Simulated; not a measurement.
# GaSe (GaSe-type monolayer): G0W0 under other settings

A base run on GaSe (GaSe-type monolayer), then changed inputs.

Calculated with an electronic-structure code; G0W0 on PBE, plane waves, PAW.

Report form: the programs' logs are mostly left out.

**1. Set-up**

The cell holds 4 atoms: 2 Ga and 2 Se. Its edges and angles: a = 3.817 Å, b = 3.817 Å, c = 32.800 Å, α = 90.0°, β = 90.0°, γ = 120.0°. Vacuum lies along c.

The structure was relaxed with PBE. The runs that relaxed it are not among those shown. The default PAW set here is soft_2. Its files were made with PBE. The Coulomb interaction is cut off across the vacuum.

**2. The base run: 6×6×1 mesh, 503 empty bands, screening to 66 eV**

Now the one-shot GW correction: screening in the RPA, then the self-energy of the levels asked for.

input.yaml reads:

```yaml
crystal:
  lattice:
    - [3.8168490762, 0.0, 0.0]
    - [-1.9084245381, 3.3054882624, 0.0]
    - [0.0, 0.0, 32.8]
  atoms:
    - { symbol: Ga, position: [0.3333333333, 0.6666666667, 0.5376278316] }
    - { symbol: Ga, position: [0.3333333333, 0.6666666667, 0.4623721684] }
    - { symbol: Se, position: [0.6666666667, 0.3333333333, 0.5733198863] }
    - { symbol: Se, position: [0.6666666667, 0.3333333333, 0.4266801137] }
  periodic: [true, true, false]
kpoints:
  mp_grid: { grid: [6, 6, 1] }
hamiltonian:
  xc: pbe
scf:
  occupations: { method: fixed }
gw:
  n_empty_bands: 503
  ecut_chi: 66.0
  qp_bands: [v2, c2]
  qp_kpoints: band_edges
  screening: { model: contour_deformation }
```

Command:

```
> dft run input.yaml --threads 3 --pin off --max-ram 92160MiB --backend cuda --events-out ev --progress --plain --runs-dir out --devices 1 --max-vram 13GiB
```

Elapsed: 42 s, on 1 × NVIDIA H100 80GB HBM3 (shared by 6 runs) with 3 threads of AMD EPYC 7R13 (Zen 3), shared host; peak memory 2.1 GiB; 63 s of CPU time.

Numbers from this step:

* bands summed: 532
* plane waves in the screening matrix: 541
* q-points in the mesh: 36
* G0W0 gap on the mesh: 3.218 eV
* k of the valence top: 0, 0.1667, 0
* k of the conduction bottom: 0, 0, 0
* starting gap on the mesh: 1.813 eV
* Z at the valence top: 0.7537
* Z at the conduction bottom: 0.7772
* least direct G0W0 gap on the computed points: 3.307 eV

The gap on the mesh goes from 1.81 eV to 3.22 eV, a correction of +1.41 eV. Between the two edge states, bare exchange in place of the xc potential would open the gap by 5.79 eV, and correlation takes back 4.38 eV.

**3. Variant: frequency model**

Changes to input.yaml since step 2:

```diff
@@ -22,2 +22,2 @@
   qp_kpoints: band_edges
-  screening: { model: contour_deformation }
+  screening: { model: godby_needs }
```

The job ended after 44 s (1 × NVIDIA H100 80GB HBM3 (shared by 6 runs) with 3 threads; peak memory 2.7 GiB; 89 s of CPU time).

The G0W0 gap on the mesh is 3.293 eV.

Against the base:

```
        setting                 base       variant
frequency model  contour deformation  plasmon pole
```

| quantity | variant | base |
| --- | --- | --- |
| starting gap on the mesh | 1.813 | 1.813 |
| G0W0 gap on the mesh | 3.293 | 3.218 |
| least direct G0W0 gap on the computed points | 3.386 | 3.307 |
| Z at the valence top | 0.788 | 0.754 |
| Z at the conduction bottom | 0.803 | 0.777 |

**4. Variant: taller cell**

The cell differs from the one that the last finished run ended in (c 32.800 → 44.800 Å).

input.yaml reads:

```yaml
crystal:
  lattice:
    - [3.8168490762, 0.0, 0.0]
    - [-1.9084245381, 3.3054882624, 0.0]
    - [0.0, 0.0, 44.8]
  atoms:
    - { symbol: Ga, position: [0.3333333333, 0.6666666667, 0.5275489481] }
    - { symbol: Ga, position: [0.3333333333, 0.6666666667, 0.4724510519] }
    - { symbol: Se, position: [0.6666666667, 0.3333333333, 0.5536806311] }
    - { symbol: Se, position: [0.6666666667, 0.3333333333, 0.4463193689] }
  periodic: [true, true, false]
kpoints:
  mp_grid: { grid: [6, 6, 1] }
hamiltonian:
  xc: pbe
scf:
  occupations: { method: fixed }
gw:
  n_empty_bands: 688
  ecut_chi: 66.0
  qp_bands: [v2, c2]
  qp_kpoints: band_edges
  screening: { model: contour_deformation }
```

Wall time 64 s (1 × NVIDIA H100 80GB HBM3 (shared by 6 runs) with 3 threads); peak memory 2.8 GiB.

The G0W0 gap on the mesh is 3.218 eV.

Against the base:

```
        setting  base  variant
    empty bands   503      688
cell height (Å)  32.8     44.8
```

| quantity | variant | base |
| --- | --- | --- |
| starting gap on the mesh | 1.813 | 1.813 |
| G0W0 gap on the mesh | 3.218 | 3.218 |
| least direct G0W0 gap on the computed points | 3.307 | 3.307 |
| Z at the valence top | 0.754 | 0.754 |
| Z at the conduction bottom | 0.777 | 0.777 |

**5. Summary of results**

- base: 3.22 eV, 42 s
- frequency model: 3.29 eV, 44 s
- taller cell: 3.22 eV, 64 s

Frequency model: the gap moves by +0.08 eV. Taller cell: the gap moves by −0.0004 eV. The variant differs from the base in empty bands and cell height together, so the change can't be laid to one of them. All runs here use a coarse mesh and modest cutoffs; they test settings and are not final values. The mesh in the plane is coarse for a sheet; gap and any exciton binding can still move on denser ones. The many-body steps are scalar-relativistic: spin-orbit coupling is not in them.

[Paths, hosts, dates, memory and timing lines, banners, echoed tables and standing remarks are left out of the program output.]

[Logs are printed without paths, hosts, clocks, repeated set-up lines and the standing remarks that a program may print on its own settings, such as how far it seeks lower states.]

[Runs of the session that timed out or met a known fault of the program may be left out.]

[Cells called generated may have been cut or substituted from an entry of the Crystallography Open Database or the Materials Project.]

[Hosts, paths, dates, database ids (printed as entryN), source tags and the programs' standing remarks are cut or masked in the printed files.]
